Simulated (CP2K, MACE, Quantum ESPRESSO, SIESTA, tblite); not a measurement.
# Counterpoise by hand: twisted InSe bilayer, 38.21° (56 atoms), CP2K double zeta, PBE+D3(BJ)

The cell holds 56 atoms (28 In and 28 Se). Recipe: InSe (a = 4.0 Å) under InSe (a = 4.0 Å), bilayer, commensurate cell of 7 unit cells a layer, twist 38.21 deg; facing planes 3.23 Å apart; 12 Å of vacuum; layers as built, displaced by a Gaussian of 0.01 Å.

Calculated with CP2K 2026.2: PBE+D3(BJ); DZVP-MOLOPT-SR, GTH-PBE potentials, 800 Ry; k-points Γ. All runs use one cell and frozen positions; the face is 96.99 Å².

```
                                              run  free energy (eV)
                                       whole cell        -50134.651
                                 lower part alone        -25066.519
                                 upper part alone        -25066.487
lower part, with the upper part's basis functions        -25066.549
upper part, with the lower part's basis functions        -25066.517
```

**Question.** Find the interaction energy per area with and without counterpoise, and the basis set superposition error of each part.

Worked:

Uncorrected: -50134.651 − (-25066.519) − (-25066.487) = -1.645 eV, or -17.0 meV/Å².

The added functions change the lower part by -25066.549 − (-25066.519) = -0.030 eV and the upper part by -25066.517 − (-25066.487) = -0.030 eV, both downwards, as a larger basis should.

Counterpoise: -50134.651 − (-25066.549) − (-25066.517) = -1.585 eV, or -16.3 meV/Å².

A plane-wave run of the same three cells (Quantum ESPRESSO, PBE+D3(BJ); plane waves, SSSP efficiency, 50/400 Ry; k-points Γ), whose basis doesn't follow the atoms, gives -1.620 eV, or -16.7 meV/Å². The uncorrected value lies 0.3 meV/Å² from it and the corrected one 0.4, on the other side.

Limits: the two programs also differ in potentials, and the geometry isn't a DFT minimum.

Wall times in the study that this comes from, which may hold more runs than are used here (PBE+D3(BJ), InSe, k-mesh 1×1×1), on shared hosts:

| program | run | atoms | basis | hardware | runs | wall time |
| --- | --- | --- | --- | --- | --- | --- |
| Quantum ESPRESSO's pw.x | SCF | 56 | – | 4 MPI ranks of Arm Neoverse V1 | 1 | 6.5 min |
| Quantum ESPRESSO's pw.x | SCF | 28 | – | 4 MPI ranks of Arm Neoverse V1 | 2 | 2.7 to 2.9 min each |

[Logs are printed without paths, hosts, clocks, repeated set-up lines and the standing remarks that a program may print on its own settings, such as how far it seeks lower states.]

[Hosts, paths, dates, database ids (printed as entryN), source tags and the programs' standing remarks are cut or masked in the printed files.]

[This study's Quantum ESPRESSO runs used version 7.5.]
